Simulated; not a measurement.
## One crystal, many levels of theory: GaN (honeycomb multilayer)

Wanted: a ladder of band gaps for GaN (honeycomb multilayer), cheapest first.

Calculated with an electronic-structure code; density functionals, hybrids and G0W0, plane waves, PAW.

### Step 1. Set-up

The cell holds 4 atoms: 2 Ga and 2 N. Its edges and angles: a = 3.267 Å, b = 3.267 Å, c = 28.100 Å, α = 90.0°, β = 90.0°, γ = 120.0°. Regions: layer 1 (GaN-hc), 2 atoms (1 Ga and 1 N); layer 2 (GaN-hc), 2 atoms (1 Ga and 1 N). Vacuum lies along c.

The structure was relaxed with PBE-D3(BJ). The runs that relaxed it are not among those shown. The Coulomb interaction is cut off across the vacuum.

### Step 2. PBE on the 6×6×1 mesh

The cheap functional maps the bands first; the places of the edges decide which points the dearer methods must see.

This step: DFT, PBE, plane waves, PAW; PAW set soft_1.

Contents of input.yaml:

```yaml
crystal:
  lattice:
    - [3.2666589808, 0.0, 0.0]
    - [-1.6333294904, 2.8290096629, 0.0]
    - [0.0, 0.0, 28.1]
  atoms:
    - { symbol: Ga, position: [0.3333333333, 0.6666666667, 0.4589576017] }
    - { symbol: "N", position: [0.6666666667, 0.3333333333, 0.456421385] }
    - { symbol: Ga, position: [0.6666666667, 0.3333333333, 0.5410423983] }
    - { symbol: "N", position: [0.3333333333, 0.6666666667, 0.543578615] }
  periodic: [true, true, false]
kpoints:
  mp_grid: { grid: [6, 6, 1] }
  band_path:
    path:
      - [0, 0, 0]
      - [0.5, 0, 0]
      - [0.3333333333333, 0.3333333333333, 0]
      - [0, 0, 0]
    npoints: 10
hamiltonian:
  xc: pbe
  pseudopotentials: { kind: paw, paw: { folder: soft_1 } }
scf:
  occupations: { method: fermi_dirac, width: 0.02 }
  n_extra_bands: 5
output:
  eigenvalues: true
  write_density: true
  write_potential: true
  elf: true
  volumetric_format: npy
```

Started as:

```bash
dft run input.yaml --threads 4 --pin off --max-ram 17510MiB --backend cpu --events-out ev --progress --plain --runs-dir out
```

Numbers of over 12 decimals in the logs are rounded to 6 here.

What it wrote:

```text
scf.n_extra_bands = 5 over 18 filled bands (N_el = 36.0): the run solves 23 bands
Engine: dft, aarch64-unknown-linux-gnu
Pseudopotentials: kind: paw
Pseudopotential: Ga, paw, valence charge 13, recommended cutoff 420 eV (normal), soft_1/Ga.paw
Pseudopotential: N, paw, valence charge 5, recommended cutoff 420 eV (normal), soft_1/N.paw
Functional definition: PBE
  parameter kappa = 0.804
  parameter beta = 0.066725
  exchange = pbe_x(kappa = kappa, mu = beta*pi^2/3)
  correlation = pbe_c(beta = beta)
Crystal: 4 atoms, lattice volume = 259.684 Å³
Basis set: ecut = 420 eV, 5169 PW (Γ)
Bands: 23, of which v1, the nominal top of the filled ones, is band 18 counted from 1 (17 counted from 0)
Symmetry: 12 space group operations
Space group: P-3m1 (ITA 164), of the structure as read, at distance tolerance 6.4e-5 Å
k-points: 7 of 36
Non-local potential: Ga, projectors of the file, l = 0: 2, l = 1: 2, l = 2: 3, l = 3: 1
Non-local potential: N, projectors of the file, l = 0: 2, l = 1: 2, l = 2: 1
PAW form: soft (Blöchl's): semilocal exchange-correlation on the pseudo side does not see the compensation charge
PAW one-centre angular grid: Ga, 590 points (default); XC on 64 Gauss nodes
PAW one-centre angular grid: N, 110 points (default); XC on 64 Gauss nodes
Initial density: superposition of atomic densities (neutral atoms: chi_scale 0, normalization atom)
Initial wavefunctions: pseudopotential atomic-orbital guess
Functional: x = pbe(κ = 0.804, μ = 0.219515), c = pbe(β = 0.066725)
SCF iter   1: F=—  HF=-8339.372227 eV  |F-HF|=—  |Δ(HF+E_count)|=         —  Δρ=7.25e-2  dr2=1.67e1  ethr=3.10e-3  ⟨swp⟩=10.1  Hψ=1036  notcnv=0
preconditioner: auto → none  [insulator: Δε(μ)=3.920 eV  Ē_g=15.917 eV  σ=0.020 eV  W_gap=1.00  n_scr=16 (ndim 8)  ℏωp=13.8 eV  f_vac=0.756  D(μ)=0.00/eV (n_scr^D=0)  ε∞_Penn≈1.8]
SCF iter   2: F=—  HF=-8336.012610 eV  |F-HF|=—  |Δ(HF+E_count)|=    3.36e0  Δρ=4.93e-2  dr2=5.14e0  ethr=3.10e-3  ⟨swp⟩=4.3  Hψ=473  notcnv=0  defer=7
SCF iter   3: F=—  HF=-8334.674030 eV  |F-HF|=—  |Δ(HF+E_count)|=    1.34e0  Δρ=1.19e-2  dr2=1.96e-1  ethr=3.10e-3  ⟨swp⟩=3.4  Hψ=426  notcnv=0  defer=7
SCF iter   4: F=—  HF=-8334.710954 eV  |F-HF|=—  |Δ(HF+E_count)|=   3.69e-2  Δρ=4.20e-3  dr2=1.51e-1  ethr=5.44e-4  ⟨swp⟩=5.3  Hψ=472  notcnv=0  defer=7
SCF iter   5: F=—  HF=-8334.661856 eV  |F-HF|=—  |Δ(HF+E_count)|=   4.91e-2  Δρ=1.25e-3  dr2=7.23e-3  ethr=4.19e-4  ⟨swp⟩=4.6  Hψ=404  notcnv=0  defer=7
SCF iter   6: F=—  HF=-8334.659767 eV  |F-HF|=—  |Δ(HF+E_count)|=   2.09e-3  Δρ=3.93e-4  dr2=4.12e-4  ethr=2.01e-5  ⟨swp⟩=3.7  Hψ=406  notcnv=0  defer=7
SCF iter   7: F=—  HF=-8334.659844 eV  |F-HF|=—  |Δ(HF+E_count)|=   7.62e-5  Δρ=3.42e-4  dr2=5.97e-4  ethr=1.14e-6  ⟨swp⟩=3.6  Hψ=409  notcnv=0  defer=7
SCF iter   8: F=—  HF=-8334.659622 eV  |F-HF|=—  |Δ(HF+E_count)|=   2.21e-4  Δρ=4.75e-5  dr2=5.73e-6  ethr=1.14e-6  ⟨swp⟩=2.9  Hψ=317  notcnv=0  defer=7
SCF iter   9: F=—  HF=-8334.659625 eV  |F-HF|=—  |Δ(HF+E_count)|=   3.00e-6  Δρ=8.28e-6  dr2=2.61e-7  ethr=1.59e-8  ⟨swp⟩=3.0  Hψ=348  notcnv=0  defer=7
SCF iter  10: F=-8334.659625 eV  HF=-8334.659625 eV  |F-HF|=2.03e-9  |Δ(HF+E_count)|=   1.18e-7  Δρ=7.52e-7  dr2=1.53e-9  ethr=2.78e-10  ⟨swp⟩=15.6  Hψ=865  notcnv=0
SCF 1 converged in 10 iterations: F = -8334.659625 eV  dr2 = 1.53e-9
[...]
NSCF: frozen V_eff on 31 k-points
WARN: The output density's exchange-correlation potential varies sharply where the density is thin. Do not read a vacuum level from v_tot or v_xc, or from such a field of the output density. On a cell that repeats whose density bears no net charge and no dipole along the vacuum's axis use v_es (v_loc + v_h of the components); under efield.dipole_correction with no amplitude use v_es + v_field, which holds any externa [...]
SCF converged after 10 iterations
Free energy (F): -8334.659625 eV
Harris-Foulkes:  -8334.659625 eV  (|F-HF|=2.03e-9)
Internal energy: -8334.659625 eV  (E = F + TS)
E sigma→0 (E₀):  -8334.659625 eV
Fermi energy:    -4.322500 eV
--- Per-component energies (eV) ---
  E_band       = -547.223430
  E_kinetic    = 478.836558
  E_local      = -73914.500455  (includes V_loc(G=0)·N_el)
  E_nonlocal   = -110.378039
  E_hartree    = 37063.869965
  E_xc         = -243.336410
  E_vxc        = -259.951013  (∫ρ·V_xc dr)
  E_paw        = -4247.383656  (= ΣΔE_a)
  E_vpaw       = -868.970787  (= ΣTr[D̂ρ^β])
  E_aug_tail   = 0.001391  (compensation charges beyond the density's cutoff)
  E_ewald      = 32638.231022
  E_smearing   = -0.000000  (= −TS)
  E_closure    = 0.000000  (closes the sum)
  Σ components = -8334.659625   (vs F -8334.659625, Δ=0.00e0)
--- Band table (eV; the first three rows and the last of 7) ---
  k-point 0: bands = [... 14 lower, -6.2516, -6.2516, -5.6725, -5.6725, -3.2904, -1.6961 (-1.6960°), -0.5524 (-0.5553°), -0.2365, ... 1 higher]
  k-point 1: bands = [... 14 lower, -7.3363, -6.7954, -6.0793, -5.7244, -1.9285, -1.0085 (-1.0085°), 0.0929 (0.0891°), 0.3227, ... 1 higher]
  k-point 2: bands = [... 14 lower, -7.8029, -7.6975, -6.8247, -5.4283, -0.9581, -0.4908, 0.4890 (0.4891°), 1.4897, ... 1 higher]
  k-point 6: bands = [... 14 lower, -10.3622, -9.0111, -6.0216, -6.0216, 0.6992, 0.6992, 2.4330, 2.5477, ... 1 higher]
  ° read free of the cell's end (the report's vacuum.weakly_bound_levels)
```

Wall time 1.7 s (4 threads of Arm Neoverse V2, shared host); peak memory 0.52 GiB.

In the SCF lines HF is the Harris–Foulkes energy and dr2 the Hartree energy of the density residual, in eV; the loop may stop once dr2 is under the threshold and the program's other checks hold. Hψ counts applications of the Hamiltonian.

Numbers from this step:

```
filled bands                    : 18
gap                             : 2.041 eV
valence top at                  : k = (0.200, 0.200, 0.000)
conduction bottom at            : Γ
least direct gap                : 2.382 eV
cell height                     : 28.10 Å
thickness between outer atoms   : 2.449 Å
ionisation potential (top face) : 5.331 eV
electron affinity (top face)    : 3.290 eV
```

The gap is indirect, with the least direct gap 0.34 eV higher.

### Step 3. PBE+SOC on the 6×6×1 mesh

The many-body steps leave out spin-orbit coupling, so its effect is taken from a two-component run, with twice the bands.

This step: DFT, PBE with spin-orbit coupling, plane waves, PAW; PAW set soft_1.

Contents of input.yaml:

```yaml
crystal:
  lattice:
    - [3.2666589808, 0.0, 0.0]
    - [-1.6333294904, 2.8290096629, 0.0]
    - [0.0, 0.0, 28.1]
  atoms:
    - { symbol: Ga, position: [0.3333333333, 0.6666666667, 0.4589576017] }
    - { symbol: "N", position: [0.6666666667, 0.3333333333, 0.456421385] }
    - { symbol: Ga, position: [0.6666666667, 0.3333333333, 0.5410423983] }
    - { symbol: "N", position: [0.3333333333, 0.6666666667, 0.543578615] }
  periodic: [true, true, false]
kpoints:
  mp_grid: { grid: [6, 6, 1] }
  band_path:
    path:
      - [0.0, 0.0, 0.0]
      - [0.5, 0.0, 0.0]
      - [0.3333333333, 0.3333333333, 0.0]
      - [0.2, 0.2, 0.0]
    npoints: 1
hamiltonian:
  xc: pbe
  pseudopotentials: { kind: paw_fr, paw: { folder: soft_1 } }
scf:
  occupations: { method: fixed }
  n_extra_bands: 10
magnetization:
  noncollinear: true
  spin_orbit: true
output:
  eigenvalues: true
```

What it wrote:

```text
[...]
non-collinear run that drives no moment, with spin-orbit: no starting moment large enough to seed its density (crystal.atoms[].spin), no starting occupations that ask for one, no magnetisation constraint and no magnetic field, so the semilocal B_xc is pinned to zero
Crystal: 4 atoms, lattice volume = 259.684 Å³
Basis set: ecut = 420 eV, 5169 PW (Γ)
Bands: 46, of which v1, the nominal top of the filled ones, is band 36 counted from 1 (35 counted from 0)
Symmetry: 12 space group operations + 12 with time reversal
[...]
k-points: 7 of 36
Projection manifold: j_resolved (fully-relativistic pseudo-atomic orbitals)
[...]
SCF iter   1: F=—  HF=-8339.530292 eV  |F-HF|=—  |Δ(HF+E_count)|=         —  Δρ=7.25e-2  dr2=1.67e1  dr2_m=0.00e0 (ungated)  ethr=3.10e-3  |M|=0.00e0 ∫|m|=0.00e0 μB  |m|>n=0.0e0 m-floor=0.0e0 τ_xc=0.0e0  β_m=0.30  ⟨swp⟩=6.3  Hψ=874  notcnv=0  defer=38
[...]
site 0: m = (+0.0000, +0.0000, +0.0000) μB, |m| = 0.0000 μB  (R = 0.78 Å)
  site 1: m = (+0.0000, +0.0000, +0.0000) μB, |m| = 0.0000 μB  (R = 0.78 Å)
  site 2: m = (+0.0000, +0.0000, +0.0000) μB, |m| = 0.0000 μB  (R = 0.78 Å)
  site 3: m = (+0.0000, +0.0000, +0.0000) μB, |m| = 0.0000 μB  (R = 0.78 Å)
Free energy (F): -8334.820066 eV
[...]
Internal energy: -8334.820066 eV  (E = F + TS)
E sigma→0 (E₀):  -8334.820066 eV
Fermi energy:    -5.395202 eV
[...]
--- Band table (eV; the first three rows and the last of 7) ---
  k-point 0: bands = [... 32 lower, -5.6773, -5.6773, -5.6692, -5.6692, -3.2906, -3.2906, -1.6963 (-1.6963°), -1.6963 (-1.6963°), ... 6 higher]
  k-point 1: bands = [... 32 lower, -6.0804, -6.0804, -5.7248, -5.7248, -1.9290, -1.9290, -1.0090 (-1.0090°), -1.0090 (-1.0090°), ... 6 higher]
  k-point 2: bands = [... 32 lower, -6.8259, -6.8259, -5.4287, -5.4287, -0.9592, -0.9592, -0.4915, -0.4915, ... 6 higher]
  k-point 6: bands = [... 32 lower, -6.0253, -6.0253, -6.0188, -6.0188, 0.6957, 0.6957, 0.6988, 0.6988, ... 6 higher]
  ° read free of the cell's end (the report's vacuum.weakly_bound_levels)
[key lines of the parts left out:]
SCF converged after 8 iterations
Magnetization: |M| = 0.0000 μB,  M = (+0.0000, +0.0000, +0.0000) μB
```

It took 6 s on 4 threads; peak memory 1 GiB; 23 s of CPU time.

This step gave:

- gap: 2.041 eV
- valence top at: k = (0.200, 0.200, 0.000)
- conduction bottom at: Γ
- least direct gap: 2.379 eV
- cell height: 28.10 Å
- thickness between outer atoms: 2.449 Å
- ionisation potential (top face): 5.331 eV
- electron affinity (top face): 3.290 eV

The gap is that of PBE.

### Step 4. HSE06 on the 6×6×1 mesh

The screened hybrid is the usual rung above semilocal functionals: a quarter of exact exchange, cut off beyond a few ångström.

This step: DFT, HSE06, plane waves, PAW; PAW set soft_1.

input.yaml: that of step 3 with these lines changed.

```diff
@@ -21,11 +21,12 @@
 hamiltonian:
-  xc: pbe
-  pseudopotentials: { kind: paw_fr, paw: { folder: soft_1 } }
+  xc: hse06
+  pseudopotentials: { kind: paw, paw: { folder: soft_1 } }
 scf:
   occupations: { method: fixed }
-  n_extra_bands: 10
-magnetization:
-  noncollinear: true
-  spin_orbit: true
+  n_extra_bands: 5
 output:
   eigenvalues: true
+  write_density: true
+  write_potential: true
+  elf: true
+  volumetric_format: npy
```

What it wrote:

```text
[...]
davidson cushion auto → on  (no smearing: the cushion is to keep the highest requested band from converging to the state above it; pin scf.eigensolver.cushion to override)
Crystal: 4 atoms, lattice volume = 259.684 Å³
Basis set: ecut = 420 eV, 5169 PW (Γ)
Bands: 23, of which v1, the nominal top of the filled ones, is band 18 counted from 1 (17 counted from 0)
[... 1 set-up line as in the run before ...]
[...]
k-points: 7 of 36
[...]
k-point 0: bands = [... 14 lower, -6.9861, -6.9861, -6.3439, -6.3439, -2.7370, -1.0444, -0.2626, -0.0851, ... 1 higher]
  k-point 1: bands = [... 14 lower, -8.0654, -7.5620, -6.7739, -6.4182, -1.3966, -0.5122, 0.4918, 0.5790, ... 1 higher]
  k-point 2: bands = [... 14 lower, -8.6771, -8.5197, -7.5653, -6.1374, -0.3877, 0.1627, 1.0076, 1.9520, ... 1 higher]
  k-point 6: bands = [... 14 lower, -11.3640, -9.9152, -6.7776, -6.7776, 1.3837, 1.3837, 2.9943, 3.6256, ... 1 higher]
  the weakly bound empty levels are not read free of the cell's end (exact_exchange)
[key lines of the parts left out:]
Free energy (F): -8335.519721 eV
Fermi energy:    -6.092373 eV
```

Run time: 36 s. Hardware: 4 threads; peak memory 3 GiB.

This step gave:

```yaml
gap: 3.300 eV
valence_top_at: k = (0.200, 0.200, 0.000)
conduction_bottom_at: Γ
least_direct_gap: 3.607 eV
ionisation_potential_top_face: 6.037 eV
electron_affinity_top_face: 2.737 eV
```

The gap stands +1.26 eV against PBE.

### Step 5. G0W0@PBE, 6×6×1 mesh, 309 empty bands, screening to 65 eV, PAW set soft_1 files

G0W0 replaces the xc potential by the self-energy, built once from these orbitals. Only a window of levels is corrected, while the sums run over the empty bands that the input names. This step takes PAW set soft_1 files.

This step: G0W0 on PBE, plane waves, PAW; PAW set soft_1.

Contents of input.yaml:

```yaml
crystal:
  lattice:
    - [3.2666589808, 0.0, 0.0]
    - [-1.6333294904, 2.8290096629, 0.0]
    - [0.0, 0.0, 28.1]
  atoms:
    - { symbol: Ga, position: [0.3333333333, 0.6666666667, 0.4589576017] }
    - { symbol: "N", position: [0.6666666667, 0.3333333333, 0.456421385] }
    - { symbol: Ga, position: [0.6666666667, 0.3333333333, 0.5410423983] }
    - { symbol: "N", position: [0.3333333333, 0.6666666667, 0.543578615] }
  periodic: [true, true, false]
kpoints:
  mp_grid: { grid: [6, 6, 1] }
hamiltonian:
  xc: pbe
  pseudopotentials: { kind: paw, paw: { folder: soft_1 } }
scf:
  occupations: { method: fixed }
  convergence: { dr2_threshold: 1.0e-10 }
gw:
  n_empty_bands: 309
  ecut_chi: 65.0
  qp_bands: [v2, c2]
  qp_kpoints: band_edges
  screening: { model: contour_deformation }
```

What it wrote:

```text
[...]
Crystal: 4 atoms, lattice volume = 259.684 Å³
Basis set: ecut = 420 eV, 5169 PW (Γ)
Bands: 22, of which v1, the nominal top of the filled ones, is band 18 counted from 1 (17 counted from 0)
[... 1 set-up line as in the run before ...]
[...]
k-points: 7 of 36
[...]
1    20     -1.0085    -8.2771    -2.9338   -12.3023  0.7948     0.1161     0.0830  root
[...]
6    17     -6.0216   -21.1646     3.2893   -17.1519  0.7429    -6.7590    -6.7449  root
     6    18     -6.0216   -21.1646     3.2893   -17.1519  0.7429    -6.7590    -6.7449  root
     6    19      0.6992    -6.7948    -3.7958   -11.5710  0.7807     1.7071     1.6796  root
     6    20      0.6992    -6.7948    -3.7958   -11.5710  0.7807     1.7071     1.6796  root
[key lines of the parts left out:]
SCF converged after 13 iterations
Free energy (F): -8334.659625 eV
Fermi energy:    -5.394707 eV
```

Wall time 41 s (4 threads); peak memory 1.6 GiB; 2.6 min of CPU time.

Numbers from this step:

* bands summed: 327
* plane waves in the screening matrix: 301
* G0W0 gap on the mesh: 3.707 eV
* k of the valence top: 0.1667, 0.1667, 0
* k of the conduction bottom: 0, 0, 0
* starting gap on the mesh: 2.104 eV
* least direct G0W0 gap on the computed points: 3.987 eV

The gap on the mesh goes from 2.10 eV to 3.71 eV, a correction of +1.60 eV. Between the two edge states, bare exchange in place of the xc potential would open the gap by 7.74 eV, and correlation takes back 6.14 eV. The start differs from the 2.04 eV found before because this mesh misses an edge.

### Step 6. Gap and cost by level

Times are wall times on 4 threads of Arm Neoverse V2, shared host, good to a factor of about two. G0W0 rows are gaps on the mesh, lowered by the amount that the mesh misses the start's edges, a rough step that assumes the same correction there, and left as they are where G0W0 moved an edge. Each GW time includes its own self-consistent start, and the row with a band path holds that path's cost.

```csv
level,mesh,"empty bands, cutoff",gap (eV),least direct gap (eV),time
PBE,6×6×1,-,2.04,2.38,1.7 s
PBE+SOC,6×6×1,-,2.04,2.38,6 s
HSE06,6×6×1,-,3.30,3.61,36 s
G0W0@PBE,6×6×1,"309, 65 eV",3.64,-,41 s
```

### Step 7. What came out

| Quantity | Value |
| --- | --- |
| PBE | 2.04 eV |
| PBE+SOC | 2.04 eV |
| HSE06 | 3.30 eV |
| G0W0@PBE | 3.64 eV (327 bands) |
| how G0W0 is read | gap on the mesh, lowered by the amount that the mesh misses the start's edges, a rough step that assumes the same correction there |
| known limits | not at the basis limit; coarse mesh for a sheet; no spin-orbit coupling |

What this shows: No functional comes within 0.25 eV of G0W0@PBE. Of the functionals, HSE06 lies nearest G0W0@PBE (−0.34 eV). Spin-orbit coupling changes the PBE gap by +0.0003 eV; only rows marked SOC hold it. Bands and cutoff are finite, so the gap is not at the basis limit. The miss can reach some tenths of an eV and take either sign; the mesh is an error of its own. The mesh in the plane is coarse for a sheet; gap and any exciton binding can still move on denser ones.

[Paths, hosts, dates, memory and timing lines, banners, echoed tables and standing remarks are left out of the program output.]

[Logs are printed without paths, hosts, clocks, repeated set-up lines and the standing remarks that a program may print on its own settings, such as how far it seeks lower states.]

[Runs of the session that timed out or met a known fault of the program may be left out.]

[Cells called generated may have been cut or substituted from an entry of the Crystallography Open Database or the Materials Project.]

[Hosts, paths, dates, database ids (printed as entryN), source tags and the programs' standing remarks are cut or masked in the printed files.]
